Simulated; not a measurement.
# OsF2 (1T sheet): how robust is the cRPA U?

Aim: hold the target of a cRPA run on OsF2 (1T sheet) and move one thing at a time.

Main program and level: unnamed code; constrained RPA on PBEsol, plane waves, PAW.

## 1. Set-up

The cell holds 3 atoms: 1 Os and 2 F. Its edges and angles: a = 3.323 Å, b = 3.323 Å, c = 28.981 Å, α = 90.0°, β = 90.0°, γ = 120.0°. Vacuum lies along c.

The structure was relaxed with PBEsol. The structure was generated from a model, not taken from a measurement. The runs that relaxed it are not among those shown. The program's search for lower electronic states was switched off, so nothing shows that the state found is the lowest. Spin-orbit coupling is left out unless a step names it. The default PAW set here is soft_2. Its files were made with PBE; for other functionals the partial waves and projectors stay those of PBE. The Coulomb interaction is cut off across the vacuum.

## 2. Base: Os t2g, bands v3 to v1, 6×6×1 mesh, medium accuracy

Constrained RPA screens the interaction with every transition except those inside the target bands, which a later many-body model would treat itself.

Contents of input.yaml:

```yaml
crystal:
  lattice:
    - [0.0, 2.34989855, 2.34989855]
    - [2.34989855, -2.34989855, 0.0]
    - [16.73236119, 16.73236119, -16.73236119]
  atoms:
    - { symbol: Os, position: [0.0, 0.0, 0.320735268] }
    - { symbol: F, position: [0.3333333333, 0.6666666667, 0.3503296223] }
    - { symbol: F, position: [0.6666666667, 0.3333333333, 0.2911409136] }
  periodic: [true, true, false]
kpoints:
  mp_grid: { grid: [12, 12, 1] }
hamiltonian:
  xc: pbesol
scf:
  occupations: { method: gaussian, width: 0.08 }
  n_extra_bands: 19
  max_iter: 150
  lower_state_search: "off"
output:
  crpa:
    kmesh: [6, 6, 1]
    target_bands: [v3, v1]
    projections: [{ species: Os, l: d, shell: 5, orbitals: [dxz, dyz, dxy] }]
  local_orbitals:
    kmesh: [12, 12, 1]
    orbitals: [{ species: Os, l: d, shell: 5, orbitals: [dxz, dyz, dxy] }]
    window: { bands: [v3, v1] }
    seedname: lo
```

Run with:

```
> dft run input.yaml --threads 4 --pin off --max-ram 14745MiB --backend cpu --events-out ev --progress --plain --runs-dir out
```

Numbers of over 12 decimals in the logs are rounded to 6 here.

Output:

```text
scf.n_extra_bands = 19 over 15 filled bands (N_el = 30.0): the run solves 34 bands
Engine: dft, aarch64-unknown-linux-gnu
Pseudopotentials: kind: paw
Pseudopotential: Os, paw, valence charge 16, recommended cutoff 420 eV (normal), Os.paw
Pseudopotential: F, paw, valence charge 7, recommended cutoff 420 eV (normal), F.paw
Functional definition: PBEsol
  exchange = pbesol_x
  correlation = pbesol_c
Crystal: 3 atoms, lattice volume = 277.189 Å³
Basis set: ecut = 420 eV, 5509 PW (Γ)
Bands: 34, of which v1, the nominal top of the filled ones, is band 15 counted from 1 (14 counted from 0)
Symmetry: 12 space group operations
Space group: P-3m1 (ITA 164), of the structure as read, at distance tolerance 6.5e-5 Å
k-points: 19 of 144
Non-local potential: Os, projectors of the file, l = 0: 3, l = 1: 2, l = 2: 2, l = 3: 1
Non-local potential: F, projectors of the file, l = 0: 2, l = 1: 2, l = 2: 1
PAW form: soft (Blöchl's): semilocal exchange-correlation on the pseudo side does not see the compensation charge
PAW frozen core: Os, regenerated for the run's functional, and the local potential with it (the file was generated under x = pbe(κ = 0.804, μ = 0.219515), c = pbe(β = 0.066725))
PAW frozen core: F, regenerated for the run's functional, and the local potential with it (the file was generated under x = pbe(κ = 0.804, μ = 0.219515), c = pbe(β = 0.066725))
PAW one-centre angular grid: Os, 590 points (default); XC on 64 Gauss nodes
PAW one-centre angular grid: F, 110 points (default); XC on 64 Gauss nodes
Initial density: superposition of atomic densities (neutral atoms: chi_scale 0, normalization atom), corrected by the library's trained network
Initial wavefunctions: pseudopotential atomic-orbital guess
Functional: x = pbesol(κ = 0.804, μ = 0.123457), c = pbesol(β = 0.046)
SCF iter   1: F=—  HF=-12846.576170 eV  |F-HF|=—  |Δ(HF+E_count)|=         —  Δρ=7.97e-3  dr2=1.11e-1  ethr=1.77e-3  ⟨swp⟩=9.2  Hψ=4293  notcnv=0  defer=137
preconditioner: auto → none  [insulator: Δε(μ)=0.937 eV  Ē_g=14.031 eV  σ=0.080 eV  W_gap=1.00  n_scr=16 (ndim 8)  ℏωp=9.5 eV  f_vac=0.839  D(μ)=0.00/eV (n_scr^D=0)  ε∞_Penn≈1.5]
SCF iter   2: F=—  HF=-12846.566036 eV  |F-HF|=—  |Δ(HF+E_count)|=   1.01e-2  Δρ=5.09e-3  dr2=5.11e-2  ethr=3.70e-4  ⟨swp⟩=3.0  Hψ=1230  notcnv=0  defer=263
SCF iter   3: F=—  HF=-12846.554445 eV  |F-HF|=—  |Δ(HF+E_count)|=   1.16e-2  Δρ=9.83e-4  dr2=1.61e-3  ethr=1.70e-4  ⟨swp⟩=3.1  Hψ=766  notcnv=0  defer=263
SCF iter   4: F=—  HF=-12846.555869 eV  |F-HF|=—  |Δ(HF+E_count)|=   1.42e-3  Δρ=4.05e-4  dr2=2.19e-4  ethr=5.38e-6  ⟨swp⟩=3.3  Hψ=1190  notcnv=0  defer=265
SCF iter   5: F=—  HF=-12846.556418 eV  |F-HF|=—  |Δ(HF+E_count)|=   5.50e-4  Δρ=4.00e-5  dr2=3.27e-6  ethr=7.31e-7  ⟨swp⟩=3.4  Hψ=762  notcnv=0  defer=265
SCF iter   6: F=—  HF=-12846.556448 eV  |F-HF|=—  |Δ(HF+E_count)|=   3.01e-5  Δρ=1.37e-5  dr2=1.71e-7  ethr=1.09e-8  ⟨swp⟩=3.7  Hψ=813  notcnv=0  defer=265
SCF iter   7: F=-12846.556449 eV  HF=-12846.556449 eV  |F-HF|=1.75e-8  |Δ(HF+E_count)|=   8.43e-7  Δρ=2.62e-6  dr2=1.37e-8  ethr=3.33e-10  ⟨swp⟩=25.8  Hψ=6460  notcnv=0
SCF 1 converged in 7 iterations: F = -12846.556449 eV  dr2 = 1.37e-8
[...]
NSCF: frozen V_eff on 22 k-points
NSCF: frozen V_eff on 7 k-points
[...]
cRPA screening: q 1/36
cRPA screening: q 2/36
cRPA screening: q 8/36 (q-point 3)
cRPA screening: q 14/36 (q-point 4)
cRPA screening: q 17/36 (q-point 8)
cRPA screening: q 23/36 (q-point 9)
cRPA screening: q 35/36 (q-point 15)
SCF converged after 7 iterations
Free energy (F): -12846.556449 eV
Harris-Foulkes:  -12846.556449 eV  (|F-HF|=1.75e-8)
Internal energy: -12846.556449 eV  (E = F + TS)
E sigma→0 (E₀):  -12846.556449 eV
Fermi energy:    -4.579406 eV
--- Per-component energies (eV) ---
  E_band       = -797.850813
  E_kinetic    = 979.346503
  E_local      = -56726.995498  (includes V_loc(G=0)·N_el)
  E_nonlocal   = 148.655940
  E_hartree    = 27813.478958
  E_xc         = -418.925340
  E_vxc        = -481.803901  (∫ρ·V_xc dr)
  E_paw        = -9267.441482  (= ΣΔE_a)
  E_vpaw       = -344.016501  (= ΣTr[D̂ρ^β])
  E_aug_tail   = 0.003782  (compensation charges beyond the density's cutoff)
  E_ewald      = 24624.987868
  E_core_change = 0.332818  (= ΣΔE_core)
  E_smearing   = -0.000000  (= −TS)
  E_closure    = 0.000000  (closes the sum)
  Σ components = -12846.556449   (vs F -12846.556449, Δ=0.00e0)
--- Band table (eV; the first three rows and the last of 19) ---
  k-point 0: bands = [... 11 lower, -11.7773, -5.9498, -5.9498, -5.1626, -3.3175, -2.5247, -2.5247, -1.2151 (-1.2151°), ... 15 higher]
  k-point 1: bands = [... 11 lower, -11.7502, -5.9298, -5.8804, -5.0913, -3.2093, -2.7387, -2.5573, -0.9993 (-0.9993°), ... 15 higher]
  k-point 2: bands = [... 11 lower, -11.6805, -5.8925, -5.7040, -5.0045, -3.2471, -2.7010, -2.6377, -0.5318 (-0.5318°), ... 15 higher]
  k-point 18: bands = [... 11 lower, -12.2249, -5.5908, -5.4412, -5.4412, -3.6383, -3.6383, 1.9165, 3.1182, ... 15 higher]
  ° read free of the cell's end (the report's vacuum.weakly_bound_levels)
  °? not known for the slab's own: over its row's bound_up_to_ev there, or no deeper under its free states than its continued_xc_part_ev in size
--- cRPA (band scheme, projected local orbitals): target bands 13..15 (1-based), 3 Wannier function(s), 6×6×1 mesh, 30 bands' worth read of 35 solved, ecut_chi 136.0 eV, v(q+G=0) probe_charge, pair densities all_electron ---
  χ-basis size per q: N_G = 973..1021
  window electrons = 6.0000, filled by tetrahedron_uncorrected; constrained ε̄⁻¹(q = 0, 0) head = 0.707817; min gauge Gram eig = 0.4856
  Kanamori averages over each shell's own Wannier functions (sites counted from 0, functions from 1):
    Site 0, 5D, 3 of 5 d orbitals (Wannier functions 1, 2, 3; wannier90's mr 2, 3, 5):
      screened: U = 4.4302 eV, U' = 3.5942 eV, J = 0.3454 eV
      screened, to within: U = 8.2e-3 eV, U' = 8.2e-3 eV, J = 6.5e-4 eV
      bare: V = 13.3147 eV, V' = 12.1225 eV, J = 0.5207 eV
  Hermiticity witness max|P − P†| over intra, direct and exchange elements: 5.33e-15 eV (screened), 2.99e-17 eV (bare)
  Reality witness max|Im| over intra, direct and exchange elements: 6.17e-17 eV (screened), 1.12e-16 eV (bare)
```

Wall time 64 s (4 threads of Arm Neoverse V1, shared host); peak memory 1.5 GiB.

Numbers from this step:

```yaml
u: 4.430 eV
u_prime_inter_orbital: 3.594 eV
j: 0.3454 eV
bare_v: 13.31 eV
bare_j: 0.5207 eV
stated_bound_on_u: 0.008141 eV
u_over_bare_v: 0.3327
electrons_in_the_window: 6
head_of_the_constrained_inverse_dielectric_matrix: 0.7078
least_eigenvalue_of_the_projection_s_overlap: 0.4856
target_functions: 3
bands_in_the_sums: 30
r_m_s_miss_of_the_model_bands: 2.23e-5 eV
width_of_the_target_bands: 0.9460 eV
weight_of_the_projected_orbitals_in_the_window: 0.8935
```

On the Os t2g shell, screening brings the on-site interaction from 13.3 eV down to U = 4.43 eV.

## 3. Changed: 9×9×1 mesh

Edit input.yaml of step 2 so:

```diff
@@ -21,9 +21,4 @@
   crpa:
-    kmesh: [6, 6, 1]
+    kmesh: [9, 9, 1]
     target_bands: [v3, v1]
     projections: [{ species: Os, l: d, shell: 5, orbitals: [dxz, dyz, dxy] }]
-  local_orbitals:
-    kmesh: [12, 12, 1]
-    orbitals: [{ species: Os, l: d, shell: 5, orbitals: [dxz, dyz, dxy] }]
-    window: { bands: [v3, v1] }
-    seedname: lo
```

Output:

```text
[...]
Crystal: 3 atoms, lattice volume = 277.189 Å³
Basis set: ecut = 420 eV, 5509 PW (Γ)
Bands: 34, of which v1, the nominal top of the filled ones, is band 15 counted from 1 (14 counted from 0)
Symmetry: 12 space group operations
[...]
k-points: 19 of 144
[...]
SCF iter   1: F=—  HF=-12846.576170 eV  |F-HF|=—  |Δ(HF+E_count)|=         —  Δρ=7.97e-3  dr2=1.11e-1  ethr=1.77e-3  ⟨swp⟩=9.2  Hψ=4293  notcnv=0  defer=137
[...]
SCF iter   7: F=-12846.556449 eV  HF=-12846.556449 eV  |F-HF|=1.75e-8  |Δ(HF+E_count)|=   8.43e-7  Δρ=2.62e-6  dr2=1.37e-8  ethr=3.33e-10  ⟨swp⟩=25.8  Hψ=6460  notcnv=0
SCF 1 converged in 7 iterations: F = -12846.556449 eV  dr2 = 1.37e-8
[...]
NSCF: frozen V_eff on 12 k-points
[...]
cRPA screening: q 1/81
cRPA screening: q 2/81
cRPA screening: q 8/81 (q-point 3)
cRPA screening: q 14/81 (q-point 4)
cRPA screening: q 20/81 (q-point 5)
[...]
Internal energy: -12846.556449 eV  (E = F + TS)
E sigma→0 (E₀):  -12846.556449 eV
Fermi energy:    -4.579406 eV
[...]
--- Band table (eV; the first three rows and the last of 19) ---
  k-point 0: bands = [... 11 lower, -11.7773, -5.9498, -5.9498, -5.1626, -3.3175, -2.5247, -2.5247, -1.2151 (-1.2151°), ... 15 higher]
  k-point 1: bands = [... 11 lower, -11.7502, -5.9298, -5.8804, -5.0913, -3.2093, -2.7387, -2.5573, -0.9993 (-0.9993°), ... 15 higher]
  k-point 2: bands = [... 11 lower, -11.6805, -5.8925, -5.7040, -5.0045, -3.2471, -2.7010, -2.6377, -0.5318 (-0.5318°), ... 15 higher]
  k-point 18: bands = [... 11 lower, -12.2249, -5.5908, -5.4412, -5.4412, -3.6383, -3.6383, 1.9165, 3.1182, ... 15 higher]
  ° read free of the cell's end (the report's vacuum.weakly_bound_levels)
[...]
χ-basis size per q: N_G = 979..1021
[...]
Site 0, 5D, 3 of 5 d orbitals (Wannier functions 1, 2, 3; wannier90's mr 2, 3, 5):
      screened: U = 4.4264 eV, U' = 3.5906 eV, J = 0.3454 eV
      screened, to within: U = 8.1e-3 eV, U' = 8.1e-3 eV, J = 6.3e-4 eV
      bare: V = 13.3050 eV, V' = 12.1128 eV, J = 0.5206 eV
[...]
[key lines of the parts left out:]
SCF converged after 7 iterations
Free energy (F): -12846.556449 eV
```

It took 4 min on 4 threads; peak memory 1.6 GiB.

This step gave:

```
U                                                 : 4.426 eV
U prime (inter-orbital)                           : 3.591 eV
J                                                 : 0.3454 eV
bare V                                            : 13.30 eV
bare J                                            : 0.5206 eV
stated bound on U                                 : 0.008016 eV
U over bare V                                     : 0.3327
electrons in the window                           : 6
head of the constrained inverse dielectric matrix : 0.7259
least eigenvalue of the projection's overlap      : 0.4856
target functions                                  : 3
bands in the sums                                 : 30
width of the target bands                         : 0.9460 eV
weight of the projected orbitals in the window    : 0.8935
```

On the Os t2g shell, screening brings the on-site interaction from 13.3 eV down to U = 4.43 eV.

## 4. Changed: 3×3×1 mesh

Edit input.yaml of step 3 so:

```diff
@@ -21,3 +21,3 @@
   crpa:
-    kmesh: [9, 9, 1]
+    kmesh: [3, 3, 1]
     target_bands: [v3, v1]
```

Output:

```text
[...]
Crystal: 3 atoms, lattice volume = 277.189 Å³
Basis set: ecut = 420 eV, 5509 PW (Γ)
Bands: 34, of which v1, the nominal top of the filled ones, is band 15 counted from 1 (14 counted from 0)
Symmetry: 12 space group operations
[...]
k-points: 19 of 144
[...]
° read free of the cell's end (the report's vacuum.weakly_bound_levels)
[...]
χ-basis size per q: N_G = 999..1021
[...]
Site 0, 5D, 3 of 5 d orbitals (Wannier functions 1, 2, 3; wannier90's mr 2, 3, 5):
      screened: U = 4.5389 eV, U' = 3.7175 eV, J = 0.3383 eV
      screened, to within: U = 1.1e-2 eV, U' = 1.1e-2 eV, J = 7.2e-4 eV
      bare: V = 13.3068 eV, V' = 12.1242 eV, J = 0.5151 eV
[...]
[key lines of the parts left out:]
SCF converged after 7 iterations
Free energy (F): -12846.556449 eV
Fermi energy:    -4.579406 eV
```

Run time: 23 s. Hardware: 4 threads; peak memory 1.4 GiB.

This step gave:

| Item | Value |
| --- | --- |
| U | 4.539 eV |
| U prime (inter-orbital) | 3.717 eV |
| J | 0.3383 eV |
| bare V | 13.31 eV |
| bare J | 0.5151 eV |
| stated bound on U | 0.01045 eV |
| U over bare V | 0.3411 |
| electrons in the window | 6 |
| head of the constrained inverse dielectric matrix | 0.7272 |
| least eigenvalue of the projection's overlap | 0.4856 |
| target functions | 3 |
| bands in the sums | 30 |
| width of the target bands | 0.9460 eV |
| weight of the projected orbitals in the window | 0.8935 |

On the Os t2g shell, screening brings the on-site interaction from 13.3 eV down to U = 4.54 eV.

## 5. Changed: smooth pair densities

Edit input.yaml of step 4 so:

```diff
@@ -21,4 +21,5 @@
   crpa:
-    kmesh: [3, 3, 1]
+    kmesh: [6, 6, 1]
     target_bands: [v3, v1]
     projections: [{ species: Os, l: d, shell: 5, orbitals: [dxz, dyz, dxy] }]
+    pair_densities: pseudo
```

Output:

```text
[...]
Crystal: 3 atoms, lattice volume = 277.189 Å³
Basis set: ecut = 420 eV, 5509 PW (Γ)
Bands: 34, of which v1, the nominal top of the filled ones, is band 15 counted from 1 (14 counted from 0)
Symmetry: 12 space group operations
[...]
k-points: 19 of 144
[...]
° read free of the cell's end (the report's vacuum.weakly_bound_levels)
[...]
χ-basis size per q: N_G = 973..1021
[...]
Site 0, 5D, 3 of 5 d orbitals (Wannier functions 1, 2, 3; wannier90's mr 2, 3, 5):
      screened: U = 4.4512 eV, U' = 3.5907 eV, J = 0.3553 eV
      screened, to within: U = 4.9e-3 eV, U' = 4.9e-3 eV, J = 2.8e-4 eV
      screened, sum over states alone: U = 4.8893 eV, U' = 3.8815 eV, J = 0.3917 eV
      bare: V = 13.3147 eV, V' = 12.1225 eV, J = 0.5207 eV
[...]
[key lines of the parts left out:]
SCF converged after 7 iterations
Free energy (F): -12846.556449 eV
Fermi energy:    -4.579406 eV
```

Elapsed: 55 s, on 4 threads; peak memory 1.5 GiB; 3.4 min of CPU time.

Numbers from this step:

```yaml
u: 4.451 eV
u_prime_inter_orbital: 3.591 eV
j: 0.3553 eV
bare_v: 13.31 eV
bare_j: 0.5207 eV
stated_bound_on_u: 0.004882 eV
u_over_bare_v: 0.3343
electrons_in_the_window: 6
head_of_the_constrained_inverse_dielectric_matrix: 0.7081
least_eigenvalue_of_the_projection_s_overlap: 0.4856
target_functions: 3
bands_in_the_sums: 30
width_of_the_target_bands: 0.9460 eV
weight_of_the_projected_orbitals_in_the_window: 0.8935
```

On the Os t2g shell, screening brings the on-site interaction from 13.3 eV down to U = 4.45 eV.

## 6. Changed: accuracy low

Edit input.yaml of step 5 so:

```diff
@@ -24,2 +24,2 @@
     projections: [{ species: Os, l: d, shell: 5, orbitals: [dxz, dyz, dxy] }]
-    pair_densities: pseudo
+    accuracy: low
```

Output:

```text
[...]
Crystal: 3 atoms, lattice volume = 277.189 Å³
Basis set: ecut = 420 eV, 5509 PW (Γ)
Bands: 34, of which v1, the nominal top of the filled ones, is band 15 counted from 1 (14 counted from 0)
Symmetry: 12 space group operations
[...]
k-points: 19 of 144
[...]
° read free of the cell's end (the report's vacuum.weakly_bound_levels)
[...]
χ-basis size per q: N_G = 973..1021
[...]
Site 0, 5D, 3 of 5 d orbitals (Wannier functions 1, 2, 3; wannier90's mr 2, 3, 5):
      screened: U = 4.3493 eV, U' = 3.5221 eV, J = 0.3413 eV
      screened, to within: U = 1.9e-1 eV, U' = 1.9e-1 eV, J = 1.1e-2 eV
      bare: V = 13.3147 eV, V' = 12.1225 eV, J = 0.5207 eV
[...]
[key lines of the parts left out:]
SCF converged after 7 iterations
Free energy (F): -12846.556449 eV
Fermi energy:    -4.579406 eV
```

Wall time 40 s (4 threads); peak memory 1.5 GiB; 2.5 min of CPU time.

This step gave:

* U: 4.349 eV
* U prime (inter-orbital): 3.522 eV
* J: 0.3413 eV
* bare V: 13.31 eV
* bare J: 0.5207 eV
* stated bound on U: 0.1887 eV
* U over bare V: 0.3266
* electrons in the window: 6
* head of the constrained inverse dielectric matrix: 0.7078
* least eigenvalue of the projection's overlap: 0.4856
* target functions: 3
* bands in the sums: 30
* width of the target bands: 0.9460 eV
* weight of the projected orbitals in the window: 0.8935

On the Os t2g shell, screening brings the on-site interaction from 13.3 eV down to U = 4.35 eV.

(Continued in part 2 of 2.)

[Paths, hosts, dates, memory and timing lines, banners, echoed tables and standing remarks are left out of the program output.]

[Logs are printed without paths, hosts, clocks, repeated set-up lines and the standing remarks that a program may print on its own settings, such as how far it seeks lower states.]

[Runs of the session that timed out or met a known fault of the program may be left out.]

[Hosts, paths, dates, database ids (printed as entryN), source tags and the programs' standing remarks are cut or masked in the printed files.]
